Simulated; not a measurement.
# Hybrid functionals on random zinc-blende (Al, Ga, In)P solid solution (64 atoms), part 4 of 4

Aim: see how levels and forces of random zinc-blende (Al, Ga, In)P solid solution (64 atoms) change from semilocal to hybrid functionals, and at what cost.

Kohn-Sham DFT, PBE, PAW (set soft_2), plane waves.

The cell: 11 Ga, 32 P, 10 Al and 11 In. The host structure and its lattice constant were typed by rule, without a check against the phase diagram. Only the Γ point is sampled, in a cell whose shortest periodic width is 11 Å.

So far. Step 9 (Functional B3LYP): Forces differ from the reference by 44 meV/Å r.m.s., 6.7 % of their size; the pressure by +0.99 GPa and the gap by +1.2 eV. It took 4.8 min and 22 cycles; the reference's time can't be set against it, since the two runs asked for unlike analyses. Step 10 (Other settings): Forces differ from the reference by 28 meV/Å r.m.s., 4.3 % of their size; the pressure by -1.8 GPa and the gap by +0.28 eV.

### 12. The reference in detail (continued)

Electrostatic potential energy in the ac plane at fractional y = 0.000, with atoms of Ga and Al and In within 0.2 Å of it. With pseudopotentials it is smooth inside the atoms' cores, unlike the true potential.

Ten even steps from '_' (-21 eV) to '@' (11 eV), each cell a mean:
```
....==%%@@@@@@@@@@@@@@@@%%++::....::**%%@@@@@@@@@@@@@@@@##--..
--==##%%@@@@@@@@@@@@@@@@@@##++--==**%%@@@@@@@@@@@@@@@@@@%%**==
%%%%@@@@@@@@@@@@@@@@@@@@@@@@%%%%%%%%@@@@@@@@@@@@@@@@@@@@@@@@%%
@@@@@@@@@@%%##****##%%@@@@@@@@@@@@@@@@@@@@%%##**##%%@@@@@@@@@@
@@@@@@@@%%**::____..**%%@@@@@@@@@@@@@@@@%%++::::::++%%@@@@@@@@
@@@@@@@@%%--________::##@@@@@@@@@@@@@@@@##--......::##@@@@@@@@
@@@@@@@@%%==________--%%@@@@@@@@@@@@@@@@%%--......--##@@@@@@@@
@@@@@@@@%%##--....--##%%@@@@@@@@@@@@@@@@%%##==--==**%%@@@@@@@@
@@@@@@@@@@%%%%####%%%%@@@@@@@@@@@@@@@@@@@@@@%%%%%%%%@@@@@@@@@@
++**%%@@@@@@@@@@@@@@@@@@@@%%##****##%%@@@@@@@@@@@@@@@@@@%%##++
__..++%%@@@@@@@@@@@@@@@@%%**::..::--##@@@@@@@@@@@@@@@@%%**::__
____::##@@@@@@@@@@@@@@@@%%==......::++%%@@@@@@@@@@@@@@%%==____
____--##@@@@@@@@@@@@@@@@%%++::....::**@@@@@@@@@@@@@@@@%%++____
..--**%%@@@@@@@@@@@@@@@@@@%%++====**%%@@@@@@@@@@@@@@@@%%##==::
##%%%%@@@@@@@@@@@@@@@@@@@@@@@@%%%%@@@@@@@@@@@@@@@@@@@@@@@@%%##
@@@@@@@@@@%%##****##%%@@@@@@@@@@@@@@@@@@@@%%##**##%%@@@@@@@@@@
@@@@@@@@%%##==----==**%%@@@@@@@@@@@@@@@@%%++------++%%@@@@@@@@
@@@@@@@@%%++--****--++%%@@@@@@@@@@@@@@@@##--++**++--##@@@@@@@@
@@@@@@@@%%**--++++--++%%@@@@@@@@@@@@@@@@##====++====##@@@@@@@@
@@@@@@@@@@%%**====++%%@@@@@@@@@@@@@@@@@@%%**++==++##%%@@@@@@@@
@@@@@@@@@@@@%%%%%%%%@@@@@@@@@@@@@@@@@@@@@@%%%%%%%%@@@@@@@@@@@@
**##%%@@@@@@@@@@@@@@@@@@@@%%##**##%%%%@@@@@@@@@@@@@@@@@@@@%%##
::--**%%@@@@@@@@@@@@@@@@%%**--::::==##@@@@@@@@@@@@@@@@@@%%++::
....--##@@@@@@@@@@@@@@@@%%==......::++%%@@@@@@@@@@@@@@@@**::..
```
Columns run along a (11.2 Å; values clipped at the 3rd and 97th percentile), rows up along c (11.2 Å). Atoms in or near the plane, at fractional coordinates: Ga at (0.00, 0.00), Al at (0.25, 0.25), In at (0.00, 0.50), In at (0.25, 0.75), Ga at (0.50, 0.00), Al at (0.75, 0.25), Ga at (0.50, 0.50), Ga at (0.75, 0.75).

Mean Löwdin charges: Al +0.41, Ga +0.09, In +0.32, P -0.22 e (they miss 0.34 % of the electrons, so they add up to more than the cell's charge). Charges this small depend on the projection, at times even in sign. The charge on P changes by +0.066 e for each Ga neighbour that takes the place of another kind, on average.

### 13. Distances and neighbours

These statistics describe the geometry on which the runs were made.

Density 3.90 g/cm³, 21.88 Å³ an atom.

g(r), total and by pair (bins of 0.2 Å):

| r (Å) | total | P-P | P-Ga | P-In | P-Al | Ga-Ga | Ga-In |
| --- | --- | --- | --- | --- | --- | --- | --- |
| 2.30 | 1.40 | 0.00 | 3.93 | 1.69 | 2.79 | 0.00 | 0.00 |
| 2.50 | 4.54 | 0.00 | 8.00 | 10.15 | 9.15 | 0.00 | 0.00 |
| 2.70 | 0.00 | 0.00 | 0.00 | 0.00 | 0.00 | 0.00 | 0.00 |
| 2.90 | 0.00 | 0.00 | 0.00 | 0.00 | 0.00 | 0.00 | 0.00 |
| 3.10 | 0.00 | 0.00 | 0.00 | 0.00 | 0.00 | 0.00 | 0.00 |
| 3.30 | 0.00 | 0.00 | 0.00 | 0.00 | 0.00 | 0.00 | 0.00 |
| 3.50 | 0.00 | 0.00 | 0.00 | 0.00 | 0.00 | 0.00 | 0.00 |
| 3.70 | 0.00 | 0.00 | 0.00 | 0.00 | 0.00 | 0.00 | 0.00 |
| 3.90 | 6.29 | 12.34 | 0.00 | 0.00 | 0.00 | 13.56 | 11.50 |
| 4.10 | 0.39 | 1.01 | 0.00 | 0.00 | 0.00 | 0.57 | 0.28 |
| 4.30 | 0.00 | 0.00 | 0.00 | 0.00 | 0.00 | 0.00 | 0.00 |
| 4.50 | 0.40 | 0.00 | 0.76 | 0.68 | 1.00 | 0.00 | 0.00 |
| 4.70 | 4.45 | 0.00 | 8.97 | 9.02 | 8.71 | 0.00 | 0.00 |
| 4.90 | 0.00 | 0.00 | 0.00 | 0.00 | 0.00 | 0.00 | 0.00 |
| 5.10 | 0.00 | 0.00 | 0.00 | 0.00 | 0.00 | 0.00 | 0.00 |
| 5.30 | 0.00 | 0.00 | 0.00 | 0.00 | 0.00 | 0.00 | 0.00 |
| 5.50 | 0.96 | 1.90 | 0.00 | 0.00 | 0.00 | 1.78 | 2.22 |
| 5.70 | 0.70 | 1.45 | 0.00 | 0.00 | 0.00 | 1.17 | 1.89 |
| 5.90 | 0.00 | 0.00 | 0.00 | 0.00 | 0.00 | 0.00 | 0.00 |
| 6.10 | 2.81 | 0.00 | 5.62 | 5.62 | 5.62 | 0.00 | 0.00 |
| 6.30 | 0.00 | 0.00 | 0.00 | 0.00 | 0.00 | 0.00 | 0.00 |
| 6.50 | 0.00 | 0.00 | 0.00 | 0.00 | 0.00 | 0.00 | 0.00 |
| 6.70 | 0.14 | 0.31 | 0.00 | 0.00 | 0.00 | 0.20 | 0.20 |
| 6.90 | 4.31 | 8.59 | 0.00 | 0.00 | 0.00 | 7.62 | 9.64 |
| 7.10 | 0.03 | 0.00 | 0.06 | 0.03 | 0.07 | 0.00 | 0.00 |
| 7.30 | 2.61 | 0.00 | 5.21 | 5.25 | 5.21 | 0.00 | 0.00 |
| 7.50 | 0.00 | 0.00 | 0.00 | 0.00 | 0.00 | 0.00 | 0.00 |
| 7.70 | 0.00 | 0.00 | 0.00 | 0.00 | 0.00 | 0.00 | 0.00 |

Bonds by pair of elements; cutoffs follow the first minimum of g(r), held within bounds set by covalent radii, and pairs that aren't listed don't count as bonded:

| pair A-B | cutoff (Å) | bonds | mean length (Å) | spread (Å) | shortest (Å) | B about A | A about B |
| --- | --- | --- | --- | --- | --- | --- | --- |
| P-Ga | 2.88 | 44 | 2.42 | 0.031 | 2.35 | 1.38 | 4 |
| P-In | 2.91 | 44 | 2.43 | 0.024 | 2.38 | 1.38 | 4 |
| P-Al | 2.88 | 40 | 2.42 | 0.028 | 2.35 | 1.25 | 4 |

How many atoms have how many bonded neighbours:

| element | mean | 4 |
| --- | --- | --- |
| Al | 4 | 10 |
| Ga | 4 | 11 |
| In | 4 | 11 |
| P | 4 | 32 |

Rings of the network by King's shortest-path rule, up to 12 atoms, one path for each pair of neighbours; H, halogens, alkali and alkaline-earth atoms are left out, and the last column divides by all other atoms, bonded or not:

| ring size (atoms) | rings | per network atom |
| --- | --- | --- |
| 6 | 128 | 2 |

For some of the pairs, g(r) has its first main peak near 3.96 Å (P-P), 2.42 Å (P-Ga), 2.43 Å (P-In), 2.42 Å (P-Al), 3.95 Å (Ga-Ga) and 3.95 Å (Ga-In). With the cutoffs above, all Al atoms have 4, all Ga atoms have 4, all In atoms have 4 and all P atoms have 4 bonded neighbours. All rings counted have 6 atoms.

The surroundings of P46, which bears the longest force, nearest first, numbered as they follow in the input and with coordinates relative to it.

| atom | x | y | z | distance (Å) | bonds | Löwdin charge (e) | Fx | Fy | Fz (eV/Å) |
| --- | --- | --- | --- | --- | --- | --- | --- | --- | --- |
| P46 | 0.00 | 0.00 | 0.00 | 0.00 | 4 | -0.18 | 1.41 | -1.17 | -1.06 |
| In39 | -1.38 | 1.34 | 1.42 | 2.39 | 4 | 0.32 | -0.12 | 0.23 | 0.14 |
| Ga45 | -1.36 | -1.41 | -1.40 | 2.41 | 4 | 0.09 | -0.21 | -0.02 | 0.13 |
| Al11 | 1.40 | 1.40 | -1.41 | 2.43 | 4 | 0.42 | 0.45 | -0.51 | 0.16 |
| Ga1 | 1.45 | -1.43 | 1.39 | 2.46 | 4 | 0.09 | -0.34 | -0.12 | 0.10 |
| P48 | 0.04 | 2.72 | -2.79 | 3.89 | 4 | -0.23 | -0.13 | -1.25 | -0.19 |
| P44 | -2.77 | 2.75 | 0.02 | 3.90 | 4 | -0.24 | -1.96 | 0.18 | -0.21 |
| P42 | -2.76 | -0.03 | -2.80 | 3.93 | 4 | -0.03 | -0.27 | 0.03 | 0.30 |

The column of bonds counts only the pairs P-Ga within 2.88 Å, P-In within 2.91 Å, P-Al within 2.88 Å; other neighbours, such as metal atoms beside each other in a compound, aren't counted, and periodic images can show an atom twice.

### 14. Summary of results

| Quantity | Value |
| --- | --- |
| free energy per atom | -2074.4484 eV/atom |
| density | 3.902 g/cm³ |
| pressure | 4.036 GPa |
| r.m.s. force component | 0.6514 eV/Å |
| gap (highest filled to lowest empty level) | 1.542 eV |
| wall time of the 9 DFT runs | 39 min |

In order of size, the gap is 1.35 eV (LDA), 1.41 eV (PBEsol), 1.54 eV (PBE), 1.83 eV (r2SCAN), 2.22 eV (HSE06), 2.77 eV (B3LYP) and 2.91 eV (PBE0). Among the changes of functional, dispersion, potentials or spin set against this reference that can be judged, functional LDA moves the forces most, by 73 meV/Å r.m.s. (11 %). Left aside here: functional HSE06, support functions (18 meV/Å) and hamiltonian.xc = "r2scan", scf.convergence.dr2_threshold = 1e-06, scf.occupations.method = "gaussian" and scf.occupations.width = 0.001 (28 meV/Å). The gap changes by +0.68 eV with HSE06.

Between filled and empty levels lie 1.54 eV at Γ alone; the mesh holds the band edges only if they fold onto it, so the gap at this level can be narrower or closed, while semilocal functionals tend to narrow gaps against experiment. With the cutoffs above, all Al atoms have 4, all Ga atoms have 4, all In atoms have 4 and all P atoms have 4 bonded neighbours.

What to keep in mind: The geometry was built by rule, was displaced at random and isn't relaxed at this level: its force components are 0.65 eV/Å r.m.s. The pressure of 4.0 GPa belongs to a cell and atoms that aren't relaxed at this level.

Measured cost of this study's runs, whether or not they are used above (SCF and DOS, Al10In11Ga11P32, 64 atoms, k-mesh 1×1×1), all on 4 threads of Arm Neoverse V1, shared host:

| level | cutoff | runs | wall time |
| --- | --- | --- | --- |
| PBE | 420 eV | 1 | 21 s |
| HSE06 | 420 eV | 1 | 5.4 min |
| r2SCAN | 500 eV | 2 | 52 to 56 s each |
| LDA | 420 eV | 1 | 21 s |
| HSE06, medium-accuracy support functions | 420 eV | 1 | 20 min |
| PBE0 | 420 eV | 1 | 5.6 min |
| PBEsol | 420 eV | 1 | 19 s |
| B3LYP | 420 eV | 1 | 4.8 min |

[Logs are printed without paths, hosts, clocks, repeated set-up lines and the standing remarks that a program may print on its own settings, such as how far it seeks lower states.]

[Hosts, paths, dates, database ids (printed as entryN), source tags and the programs' standing remarks are cut or masked in the printed files.]
